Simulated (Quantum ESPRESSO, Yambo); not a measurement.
PtS2 (1T monolayer), treated twice.

The cell holds 3 atoms: 1 Pt and 2 S. Cell: a = 3.574 Å, b = 3.574 Å, c = 15.000 Å, α = 90.0°, β = 90.0°, γ = 120.0°. Vacuum lies along c.

```xyz
3
Lattice="3.5735 0.0000 0.0000 -1.7868 3.0948 0.0000 0.0000 0.0000 15.0000" Properties=species:S:1:pos:R:3
Pt    0.0000    0.0000    7.5000
S     0.0000    2.0632    8.7279
S     1.7868    1.0316    6.2721
```

The structure was relaxed with PBE. The runs that relaxed it are not among those shown. Spin-orbit coupling is left out unless a run names it.

The first (Yambo, G0W0 on PBE, norm-conserving files, 6×6×1 mesh, 92 bands, screening to 108.8 eV, Godby-Needs plasmon pole) moved the gap on the mesh from 2.04 eV to 3.27 eV.

What gap does the second give (Yambo, evGW on PBE, norm-conserving files, 6×6×1 mesh, 92 bands, screening to 108.8 eV, Godby-Needs plasmon pole, carried to self-consistency)?

3.79 eV, that is +0.52 eV from the first. Updating W too weakens the screening and widens the gap further.

A denser mesh or path gives a starting gap of 1.77 eV: the GW mesh misses a band edge, so its gaps are not the fundamental one.

The runs have no spin polarisation. For a closed low-spin shell that is the natural state; where a d or f shell is open it is a constraint, and the gap is then not the crystal's own.

Wall times in the study that this comes from, which may hold more runs than are used here (PBE, PtS2, 3 atoms, cutoff 76 Ry), all on 4 MPI ranks of Arm Neoverse V1, shared host:

| program | run | k-mesh | bands | runs | wall time |
| --- | --- | --- | --- | --- | --- |
| Quantum ESPRESSO's pw.x | SCF | 12×12×1 | – | 1 | 27 s |
| Quantum ESPRESSO's pw.x | states at fixed density | 6×6×1 | 92 | 1 | 26 s |

Each time is that of one step. Some steps read the files of earlier runs, which need not all be listed here.

[Paths, hosts, dates, memory and timing lines, banners, echoed tables and standing remarks are left out of the program output.]

[Logs are printed without paths, hosts, clocks, repeated set-up lines and the standing remarks that a program may print on its own settings, such as how far it seeks lower states.]

[Runs of the session that timed out or met a known fault of the program may be left out.]

[Hosts, paths, dates, database ids (printed as entryN), source tags and the programs' standing remarks are cut or masked in the printed files.]

[This study's Quantum ESPRESSO runs used version 7.5.]
